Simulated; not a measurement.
# S on V(110): change of the work function

How does S on the longbridge site change the work function of V(110) as the layer fills?

Calculated with an electronic-structure code; plane-wave DFT, PBEsol, built-in PAW, in the first sound run; inputs show where later runs differ.

**1. The starting structure**

The cell holds 4 atoms: 4 V. Cell: a = 2.615 Å, b = 2.615 Å, c = 24.406 Å, α = 90.0°, β = 90.0°, γ = 70.5°. Vacuum lies along c.

**2. The clean slab**

The bare slab comes first, as the zero from which every change is counted. The two lowest layers are held at bulk places and the upper ones relax. The dipole correction removes the false field that a one-sided slab makes across the periodic vacuum, so each face gets a flat vacuum level of its own.

Input file input.yaml:

```yaml
crystal:
  lattice:
    - [2.1354624792, -1.51, 0.0]
    - [2.1354624792, 1.51, 0.0]
    - [0.0, 0.0, 24.4063874376]
  atoms:
    - { symbol: V, position: [0.0, 0.0, 0.368755926] }
    - { symbol: V, position: [0.5, 0.5, 0.4562519753] }
    - { symbol: V, position: [0.0, 0.0, 0.5437480247] }
    - { symbol: V, position: [0.5, 0.5, 0.631244074] }
kpoints:
  mp_grid: { grid: [12, 12, 1] }
hamiltonian:
  xc: pbesol
scf:
  occupations: { method: fermi_dirac, width: 0.1 }
  convergence: { dr2_threshold: 1.0e-08 }
efield:
  axis: 3
  dipole_correction: true
  ramp_position: 0.97
  ramp_width: 0.06
relax:
  f_tol: 0.02
  max_steps: 60
  constraints: [{ sites: [0, 1] }]
output:
  write_potential: true
  write_density: true
  volumetric_format: npy
```

Command:

```bash
$ dft run input.yaml --threads 4 --pin off --max-ram 12288MiB --backend cpu --events-out ev --progress --plain --runs-dir out
```

Numbers of over 12 decimals in the logs are rounded to 6 here.

The log of the run:

```text
Engine: dft, aarch64-unknown-linux-gnu
Pseudopotentials: kind: paw
Pseudopotential: V, paw, valence charge 13, recommended cutoff 420 eV (normal), V.paw
Functional definition: PBEsol
  exchange = pbesol_x
  correlation = pbesol_c
Crystal: 4 atoms, lattice volume = 157.399 Å³
Basis set: ecut = 420 eV, 3051 PW (Γ), exchange–correlation on 36×36×360 points (8 copies of the dense FFT grid, shifted against one another)
Bands: 32, of which v1, the nominal top of the filled ones, is band 26 counted from 1 (25 counted from 0)
Symmetry: 4 space group operations
k-points: 43 of 144
Non-local potential: V, projectors of the file, l = 0: 3, l = 1: 2, l = 2: 3, l = 3: 1
PAW form: soft (Blöchl's): semilocal exchange-correlation on the pseudo side does not see the compensation charge
PAW frozen core: V, regenerated for the run's functional, and the local potential with it (the file was generated under x = pbe(κ = 0.804, μ = 0.219515), c = pbe(β = 0.066725))
PAW one-centre angular grid: V, 590 points (default); XC on 64 Gauss nodes
Initial density: superposition of atomic densities (neutral atoms: chi_scale 0, normalization atom), corrected by the library's trained network
Initial wavefunctions: pseudopotential atomic-orbital guess
Functional: x = pbesol(κ = 0.804, μ = 0.123457), c = pbesol(β = 0.046)
SCF iter   1: F=—  HF=-11538.895970 eV  |F-HF|=—  |Δ(HF+E_count)|=         —  Δρ=7.31e-3  dr2=3.40e-1  ethr=1.77e-3  p=0.000 e·Å  D=3.95e-14 V/Å  ΔV_dip=-0.00 eV  dr2_dipole=3.70e-8  V_vac-E_F(+/−)=4.86/4.86 eV  ⟨swp⟩=7.6  Hψ=6309  notcnv=0
efield: sawtooth ramp at fractional position 0.9700 (set: `efield.ramp_position`, or a place that a band, a saddle search or an elastic batch's reference lends), width 0.0600; the density the first Hamiltonian is built on has a dipole p = 0.000 e·Å; the dipole correction subtracts the counter field D = 3.95e-14 V/Å, which shifts the + side's vacuum level by -0.00 eV against the − side's; the planar-averaged density in the ramp window peaks in size at 3.1e-5 e/Å³
preconditioner: auto → LDOS  [metal: Δε(μ)=0.014 eV  Ē_g=2.755 eV  σ=0.100 eV  W_gap=0.04  n_scr=16 (ndim 8)  ℏωp=13.2 eV  f_vac=0.577  D(μ)=7.15/eV (n_scr^D=66)  β→1.0]
SCF iter   2: F=—  HF=-11538.893559 eV  |F-HF|=—  |Δ(HF+E_count)|=   2.41e-3  Δρ=6.52e-3  dr2=7.77e-2  ethr=6.55e-4  p=-0.000 e·Å  D=-6.59e-6 V/Å  ΔV_dip=0.00 eV  dr2_dipole=4.45e-6  V_vac-E_F(+/−)=4.85/4.85 eV  ⟨swp⟩=2.7  Hψ=2760  notcnv=0
SCF iter   3: F=—  HF=-11538.875000 eV  |F-HF|=—  |Δ(HF+E_count)|=   1.86e-2  Δρ=1.03e-3  dr2=1.53e-3  ethr=1.49e-4  p=-0.000 e·Å  D=-1.01e-5 V/Å  ΔV_dip=0.00 eV  dr2_dipole=4.96e-7  V_vac-E_F(+/−)=4.86/4.86 eV  ⟨swp⟩=2.7  Hψ=2648  notcnv=0
SCF iter   4: F=—  HF=-11538.874986 eV  |F-HF|=—  |Δ(HF+E_count)|=   1.37e-5  Δρ=2.53e-4  dr2=1.38e-4  ethr=2.94e-6  p=-0.000 e·Å  D=-1.01e-5 V/Å  ΔV_dip=0.00 eV  dr2_dipole=1.11e-6  V_vac-E_F(+/−)=4.86/4.86 eV  ⟨swp⟩=3.2  Hψ=2693  notcnv=0
SCF iter   5: F=—  HF=-11538.875105 eV  |F-HF|=—  |Δ(HF+E_count)|=   1.19e-4  Δρ=1.22e-4  dr2=3.01e-5  ethr=2.66e-7  p=0.000 e·Å  D=4.50e-7 V/Å  ΔV_dip=-0.00 eV  dr2_dipole=1.02e-6  V_vac-E_F(+/−)=4.87/4.87 eV  ⟨swp⟩=2.2  Hψ=1958  notcnv=0
SCF iter   6: F=—  HF=-11538.875061 eV  |F-HF|=—  |Δ(HF+E_count)|=   4.39e-5  Δρ=5.39e-5  dr2=6.57e-6  ethr=5.78e-8  p=-0.000 e·Å  D=-2.36e-6 V/Å  ΔV_dip=0.00 eV  dr2_dipole=2.32e-7  V_vac-E_F(+/−)=4.87/4.87 eV  ⟨swp⟩=2.8  Hψ=2811  notcnv=0
SCF iter   7: F=—  HF=-11538.875068 eV  |F-HF|=—  |Δ(HF+E_count)|=   6.74e-6  Δρ=1.29e-5  dr2=9.26e-7  ethr=1.26e-8  p=0.000 e·Å  D=3.21e-7 V/Å  ΔV_dip=-0.00 eV  dr2_dipole=4.18e-10  V_vac-E_F(+/−)=4.87/4.87 eV  ⟨swp⟩=2.3  Hψ=1991  notcnv=0
SCF iter   8: F=—  HF=-11538.875068 eV  |F-HF|=—  |Δ(HF+E_count)|=   2.55e-7  Δρ=7.15e-6  dr2=2.43e-7  ethr=1.78e-9  p=0.000 e·Å  D=5.85e-7 V/Å  ΔV_dip=-0.00 eV  dr2_dipole=1.31e-10  V_vac-E_F(+/−)=4.87/4.87 eV  ⟨swp⟩=2.0  Hψ=1737  notcnv=0
SCF iter   9: F=—  HF=-11538.875068 eV  |F-HF|=—  |Δ(HF+E_count)|=   7.12e-8  Δρ=2.66e-6  dr2=1.35e-8  ethr=4.68e-10  p=-0.000 e·Å  D=-1.16e-8 V/Å  ΔV_dip=0.00 eV  dr2_dipole=8.58e-10  V_vac-E_F(+/−)=4.87/4.87 eV  ⟨swp⟩=2.0  Hψ=1716  notcnv=0
SCF iter  10: F=-11538.875068 eV  HF=-11538.875068 eV  |F-HF|=2.79e-9  |Δ(HF+E_count)|=   9.78e-9  Δρ=1.41e-6  dr2=3.54e-9  ethr=1.92e-11  p=0.000 e·Å  D=2.16e-7 V/Å  ΔV_dip=-0.00 eV  dr2_dipole=2.25e-11  V_vac-E_F(+/−)=4.87/4.87 eV  ⟨swp⟩=9.8  Hψ=8852  notcnv=0
SCF 1 converged in 10 iterations: F = -11538.875068 eV  dr2 = 3.54e-9
  greatest PAW one-centre occupation: 1.000 electrons in one spin orbital (limit 2), on the V atom at site 2 (counted from 0), in its partial waves of l = 0
relax step   1: F+E_penalty+E_count = -11538.87506832 eV  Δ(F+E_penalty+E_count) = +0.000e0 eV  max|allowed force component| = 8.282e-1 eV/Å  Δτ_max = 0.0000 Å  (10 SCF iters, accepted)
Initial density: handed on by an earlier stage of this run
Initial wavefunctions: those handed on with the density
SCF iter   1: F=—  HF=-11539.170608 eV  |F-HF|=—  |Δ(HF+E_count)|=         —  Δρ=2.54e-2  dr2=6.77e0  ethr=3.10e-3  p=-0.000 e·Å  D=-8.86e-7 V/Å  ΔV_dip=0.00 eV  dr2_dipole=7.67e-1  V_vac-E_F(+/−)=4.91/4.91 eV  ⟨swp⟩=4.5  Hψ=3986  notcnv=0
efield: sawtooth ramp at fractional position 0.9700 (set: `efield.ramp_position`, or a place that a band, a saddle search or an elastic batch's reference lends), width 0.0600; the density the first Hamiltonian is built on has a dipole p = -0.000 e·Å; the dipole correction subtracts the counter field D = -8.86e-7 V/Å, which shifts the + side's vacuum level by +0.00 eV against the − side's; the planar-averaged density in the ramp window peaks in size at 4.7e-6 e/Å³
preconditioner: auto → LDOS  [metal: Δε(μ)=0.025 eV  Ē_g=2.856 eV  σ=0.100 eV  W_gap=0.06  n_scr=16 (ndim 8)  ℏωp=13.2 eV  f_vac=0.584  D(μ)=6.52/eV (n_scr^D=48)  β→1.0]
SCF iter   2: F=—  HF=-11539.028928 eV  |F-HF|=—  |Δ(HF+E_count)|=   1.42e-1  Δρ=9.66e-3  dr2=8.19e-1  ethr=3.10e-3  p=0.013 e·Å  D=1.45e-2 V/Å  ΔV_dip=-0.35 eV  dr2_dipole=1.80e-2  V_vac-E_F(+/−)=4.49/4.84 eV  ⟨swp⟩=2.1  Hψ=2259  notcnv=0
SCF iter   3: F=—  HF=-11538.990811 eV  |F-HF|=—  |Δ(HF+E_count)|=   3.81e-2  Δρ=2.96e-3  dr2=5.50e-2  ethr=1.58e-3  p=0.003 e·Å  D=3.88e-3 V/Å  ΔV_dip=-0.09 eV  dr2_dipole=6.05e-3  V_vac-E_F(+/−)=4.79/4.89 eV  ⟨swp⟩=2.2  Hψ=2053  notcnv=0
SCF iter   4: F=—  HF=-11538.983725 eV  |F-HF|=—  |Δ(HF+E_count)|=   7.09e-3  Δρ=1.05e-3  dr2=2.47e-3  ethr=1.06e-4  p=0.004 e·Å  D=5.08e-3 V/Å  ΔV_dip=-0.12 eV  dr2_dipole=3.66e-5  V_vac-E_F(+/−)=4.76/4.89 eV  ⟨swp⟩=3.3  Hψ=2846  notcnv=0
[...]
SCF iter   5: F=—  HF=-11539.007642 eV  |F-HF|=—  |Δ(HF+E_count)|=   1.95e-4  Δρ=2.10e-4  dr2=2.11e-4  ethr=2.88e-6  p=0.006 e·Å  D=7.27e-3 V/Å  ΔV_dip=-0.18 eV  dr2_dipole=4.03e-7  V_vac-E_F(+/−)=4.71/4.89 eV  ⟨swp⟩=2.6  Hψ=2134  notcnv=0
SCF iter   6: F=—  HF=-11539.007677 eV  |F-HF|=—  |Δ(HF+E_count)|=   3.47e-5  Δρ=6.03e-5  dr2=1.38e-5  ethr=4.05e-7  p=0.006 e·Å  D=6.71e-3 V/Å  ΔV_dip=-0.16 eV  dr2_dipole=5.36e-7  V_vac-E_F(+/−)=4.73/4.89 eV  ⟨swp⟩=2.1  Hψ=1807  notcnv=0
SCF iter   7: F=—  HF=-11539.007630 eV  |F-HF|=—  |Δ(HF+E_count)|=   4.69e-5  Δρ=3.78e-5  dr2=3.92e-6  ethr=2.65e-8  p=0.006 e·Å  D=6.44e-3 V/Å  ΔV_dip=-0.16 eV  dr2_dipole=9.87e-8  V_vac-E_F(+/−)=4.73/4.89 eV  ⟨swp⟩=2.1  Hψ=1952  notcnv=0
SCF iter   8: F=—  HF=-11539.007626 eV  |F-HF|=—  |Δ(HF+E_count)|=   4.62e-6  Δρ=2.13e-5  dr2=1.03e-6  ethr=7.54e-9  p=0.006 e·Å  D=6.33e-3 V/Å  ΔV_dip=-0.15 eV  dr2_dipole=2.64e-8  V_vac-E_F(+/−)=4.74/4.89 eV  ⟨swp⟩=2.1  Hψ=1832  notcnv=0
SCF iter   9: F=—  HF=-11539.007626 eV  |F-HF|=—  |Δ(HF+E_count)|=   2.16e-7  Δρ=5.00e-6  dr2=8.12e-8  ethr=1.99e-9  p=0.005 e·Å  D=6.31e-3 V/Å  ΔV_dip=-0.15 eV  dr2_dipole=2.28e-9  V_vac-E_F(+/−)=4.74/4.89 eV  ⟨swp⟩=2.0  Hψ=1678  notcnv=0
SCF iter  10: F=-11539.007626 eV  HF=-11539.007626 eV  |F-HF|=2.98e-9  |Δ(HF+E_count)|=   7.42e-8  Δρ=1.55e-6  dr2=8.06e-9  ethr=1.92e-11  p=0.005 e·Å  D=6.29e-3 V/Å  ΔV_dip=-0.15 eV  dr2_dipole=7.85e-10  V_vac-E_F(+/−)=4.74/4.89 eV  ⟨swp⟩=9.9  Hψ=9096  notcnv=0
SCF 3 converged in 10 iterations: F = -11539.007626 eV  dr2 = 8.06e-9
relax step   3: F+E_penalty+E_count = -11539.00762591 eV  Δ(F+E_penalty+E_count) = -2.417e-2 eV  max|allowed force component| = 1.078e-1 eV/Å  Δτ_max = 0.1529 Å  (10 SCF iters, accepted)
SCF iter   1: F=—  HF=-11539.011676 eV  |F-HF|=—  |Δ(HF+E_count)|=         —  Δρ=3.10e-3  dr2=6.77e-2  ethr=1.45e-3  p=0.005 e·Å  D=6.29e-3 V/Å  ΔV_dip=-0.15 eV  dr2_dipole=2.19e-4  V_vac-E_F(+/−)=4.73/4.88 eV  ⟨swp⟩=2.0  Hψ=2262  notcnv=0
efield: sawtooth ramp at fractional position 0.9700 (set: `efield.ramp_position`, or a place that a band, a saddle search or an elastic batch's reference lends), width 0.0600; the density the first Hamiltonian is built on has a dipole p = 0.005 e·Å; the dipole correction subtracts the counter field D = 6.29e-3 V/Å, which shifts the + side's vacuum level by -0.15 eV against the − side's; the planar-averaged density in the ramp window peaks in size at 3.9e-6 e/Å³
preconditioner: auto → LDOS  [metal: Δε(μ)=0.015 eV  Ē_g=2.846 eV  σ=0.100 eV  W_gap=0.04  n_scr=16 (ndim 8)  ℏωp=13.2 eV  f_vac=0.588  D(μ)=6.68/eV (n_scr^D=56)  β→1.0]
SCF iter   2: F=—  HF=-11539.009888 eV  |F-HF|=—  |Δ(HF+E_count)|=   1.79e-3  Δρ=1.31e-3  dr2=9.89e-3  ethr=1.30e-4  p=0.004 e·Å  D=4.34e-3 V/Å  ΔV_dip=-0.11 eV  dr2_dipole=9.14e-5  V_vac-E_F(+/−)=4.79/4.90 eV  ⟨swp⟩=1.4  Hψ=1761  notcnv=0
SCF iter   3: F=—  HF=-11539.008909 eV  |F-HF|=—  |Δ(HF+E_count)|=   9.79e-4  Δρ=3.57e-4  dr2=6.77e-4  ethr=1.90e-5  p=0.005 e·Å  D=5.68e-3 V/Å  ΔV_dip=-0.14 eV  dr2_dipole=1.18e-5  V_vac-E_F(+/−)=4.75/4.89 eV  ⟨swp⟩=2.3  Hψ=2035  notcnv=0
SCF iter   4: F=—  HF=-11539.008789 eV  |F-HF|=—  |Δ(HF+E_count)|=   1.21e-4  Δρ=9.15e-5  dr2=2.61e-5  ethr=1.30e-6  p=0.005 e·Å  D=5.49e-3 V/Å  ΔV_dip=-0.13 eV  dr2_dipole=1.44e-6  V_vac-E_F(+/−)=4.76/4.89 eV  ⟨swp⟩=2.9  Hψ=2302  notcnv=0
SCF iter   5: F=—  HF=-11539.008758 eV  |F-HF|=—  |Δ(HF+E_count)|=   3.11e-5  Δρ=3.13e-5  dr2=1.46e-6  ethr=5.03e-8  p=0.005 e·Å  D=5.52e-3 V/Å  ΔV_dip=-0.13 eV  dr2_dipole=2.49e-9  V_vac-E_F(+/−)=4.76/4.89 eV  ⟨swp⟩=2.6  Hψ=2109  notcnv=0
SCF iter   6: F=—  HF=-11539.008759 eV  |F-HF|=—  |Δ(HF+E_count)|=   1.53e-6  Δρ=1.02e-5  dr2=1.91e-7  ethr=2.81e-9  p=0.005 e·Å  D=5.57e-3 V/Å  ΔV_dip=-0.14 eV  dr2_dipole=8.51e-9  V_vac-E_F(+/−)=4.76/4.89 eV  ⟨swp⟩=2.5  Hψ=2275  notcnv=0
SCF iter   7: F=—  HF=-11539.008759 eV  |F-HF|=—  |Δ(HF+E_count)|=   1.87e-7  Δρ=4.89e-6  dr2=5.71e-8  ethr=3.67e-10  p=0.005 e·Å  D=5.59e-3 V/Å  ΔV_dip=-0.14 eV  dr2_dipole=2.50e-9  V_vac-E_F(+/−)=4.75/4.89 eV  ⟨swp⟩=2.3  Hψ=1923  notcnv=0
SCF iter   8: F=-11539.008759 eV  HF=-11539.008759 eV  |F-HF|=3.13e-9  |Δ(HF+E_count)|=   3.10e-8  Δρ=1.35e-6  dr2=9.31e-9  ethr=1.92e-11  p=0.005 e·Å  D=5.60e-3 V/Å  ΔV_dip=-0.14 eV  dr2_dipole=5.71e-10  V_vac-E_F(+/−)=4.75/4.89 eV  ⟨swp⟩=8.1  Hψ=9558  notcnv=0
SCF 4 converged in 8 iterations: F = -11539.008759 eV  dr2 = 9.31e-9
relax step   4: F+E_penalty+E_count = -11539.00875932 eV  Δ(F+E_penalty+E_count) = -1.133e-3 eV  max|allowed force component| = 6.215e-3 eV/Å  Δτ_max = 0.0216 Å  (8 SCF iters, accepted)
NSCF: frozen V_eff on 43 k-points
the band table was solved once a step of the walk had ended and its energy, with any forces and stress, was formed, with the checks that follow a solve (7258 applications of the Hamiltonian). They found nothing against the state; the energy, forces and stress were not computed again (output.eigenvalues in the input reference)
WARN: The input density's exchange-correlation potential varies sharply where the density is thin. Do not read a vacuum level from v_tot or v_xc, or from such a field of the output density. On a cell that repeats whose density bears no net charge and no dipole along the vacuum's axis use v_es (v_loc + v_h of the components); under efield.dipole_correction with no amplitude use v_es + v_field, which holds any external [...]
SCF converged after 8 iterations
Free energy (F): -11539.008759 eV
Harris-Foulkes:  -11539.008759 eV  (|F-HF|=3.13e-9)
Internal energy: -11538.790402 eV  (E = F + TS)
E sigma→0 (E₀):  -11538.899581 eV
Entropy (-TS):   -0.218358 eV (-54.589 meV/atom)
Fermi energy:    2.624792 eV
Dipole field:    D = 0.005565 V/Å  (p = 0.004841 e·Å, saw-weighted, corrected)
Work function:   Φ+ = 4.7548 eV   Φ− = 4.8906 eV
Levels:          The Fermi level and band energies are counted from a zero that moves with the ramp; work functions are not
--- Per-component energies (eV) ---
  E_band       = -1299.702780
  E_kinetic    = 1341.797872
  E_local      = -73691.421930  (includes V_loc(G=0)·N_el)
  E_nonlocal   = -172.477995
  E_hartree    = 36334.584438
  E_xc         = -514.801395
  E_vxc        = -655.295179  (∫ρ·V_xc dr)
  E_paw        = -4346.876890  (= ΣΔE_a)
  E_vpaw       = -791.495767  (= ΣTr[D̂ρ^β])
  E_aug_tail   = 0.001027  (compensation charges beyond the density's cutoff)
  E_efield     = 0.000013  (sawtooth field / dipole correction)
  E_vefield    = 0.030725  (∫n·V_field dr)
  E_ewald      = 29509.805741
  E_core_change = 0.598716  (= ΣΔE_core)
  E_smearing   = -0.218358  (= −TS)
  E_closure    = 0.000000  (closes the sum)
  Σ components = -11539.008759   (vs F -11539.008759, Δ=0.00e0)
--- Forces (eV/Å), atoms counted from 1 ---
  atom   1  V      0.00000000     0.00000000     0.82156696
  atom   2  V     -0.00000000     0.00000000    -0.82826821
  atom   3  V      0.00000000     0.00000000     0.00621497
  atom   4  V      0.00000000     0.00000000     0.00051855
  max |Σ_I F_I| component: 3.23e-5 eV/Å
--- Band table (eV; the first three rows and the last of 43) ---
  k-point 0: bands = [... 22 lower, 2.2090, 2.3771, 2.4192, 2.8888, 2.9213, 2.9871, 3.1922, 3.9016, ... 2 higher]
  k-point 1: bands = [... 22 lower, 2.1541, 2.3486, 2.4030, 2.7588, 2.9504, 3.0529, 3.1053, 3.8150, ... 2 higher]
  k-point 2: bands = [... 22 lower, 2.0327, 2.2205, 2.3443, 2.4435, 2.6601, 3.0893, 3.3927, 3.4301, ... 2 higher]
  k-point 42: bands = [... 22 lower, 1.4455, 1.8898, 2.6038, 3.8692, 4.1494, 4.2062, 4.5618, 5.0174, ... 2 higher]
--- Relaxed structure (4 steps of the walk, 4 accepted, 0 SCFs on fresh bases) ---
  F+E_penalty+E_count = -11539.00875932 eV   max|allowed force component| = 6.215e-3 eV/Å
  atoms:
    - { symbol: V, position: [0.0, 0.0, 0.368756] }
    - { symbol: V, position: [0.500000, 0.500000, 0.4562519753] }
    - { symbol: V, position: [-3.9271400463448666e-18, -3.9271400463448666e-18, 0.539621] }
    - { symbol: V, position: [0.500000, 0.500000, 0.617986] }
```

Elapsed: 27 s, on 4 threads of Arm Neoverse V1, shared host; peak memory 0.51 GiB; 1.8 min of CPU time.

This run has no spin polarisation, although V can carry a moment.

Step by step:

```tsv
step	energy less that of the first step (eV)	largest force component (eV/Å)
1	0.0000	0.8282
2	-0.1084	0.4321
3	-0.1326	0.1078
4	-0.1337	0.0062
```

Forces are held to the 4 operations that the run works with; a distortion that breaks them can't arise in this run.

The atoms that moved most (Å):

```tsv
atom	dx	dy	dz	length
V4	0.000	0.000	-0.324	0.324
V3	0.000	0.000	-0.101	0.101
```

Final coordinates:

```xyz
4
Lattice="2.1355 -1.5100 0.0000 2.1355 1.5100 0.0000 0.0000 0.0000 24.4064" Properties=species:S:1:pos:R:3
V     0.0000    0.0000    9.0000
V     2.1355    0.0000   11.1355
V     0.0000    0.0000   13.1702
V     2.1355    0.0000   15.0828
```

This step gave:

- energy at zero smearing: -11538.8996 eV
- work function, upper face: 4.755 eV
- work function, lower face: 4.891 eV
- dipole along the normal: 0.004841 e·Å
- step between the vacuum levels: -0.1358 eV

Running mean over 2.135 Å of the planar mean; the ramp of the sawtooth is left out. Electron's electrostatic potential energy less the Fermi level against z:

```tsv
z (Å)	electron's electrostatic potential energy less the Fermi level (eV)
3.0	4.89
3.5	4.89
4.0	4.89
4.5	4.89
5.0	4.88
5.5	4.85
6.0	4.76
6.5	4.48
7.0	3.61
7.5	1.05
8.0	-2.92
8.5	-6.45
9.0	-7.79
9.5	-7.78
10.0	-7.67
10.5	-7.63
11.0	-7.69
11.5	-8.06
12.0	-8.36
12.5	-8.30
13.0	-8.01
13.5	-8.64
14.0	-9.26
14.5	-9.19
15.0	-8.31
15.5	-6.93
16.0	-3.64
16.5	0.355
17.0	3.24
17.5	4.26
18.0	4.60
18.5	4.71
19.0	4.74
19.5	4.75
20.0	4.75
20.5	4.75
21.0	4.75
```

The relaxation took 4 steps and lowered the energy by 0.13 eV; the largest force on the free atoms ends at 0.0062 eV/Å.

The work function of the upper face is 4.75 eV.

(Part 1 of 5 ends here.)

[Logs are printed without paths, hosts, clocks, repeated set-up lines and the standing remarks that a program may print on its own settings, such as how far it seeks lower states.]

[Hosts, paths, dates, database ids (printed as entryN), source tags and the programs' standing remarks are cut or masked in the printed files.]

[Maps of the electrostatic potential energy from the program leave out the sawtooth potential of an applied field or a dipole correction, so their vacuum need not be flat; planar profiles and work functions include it.]
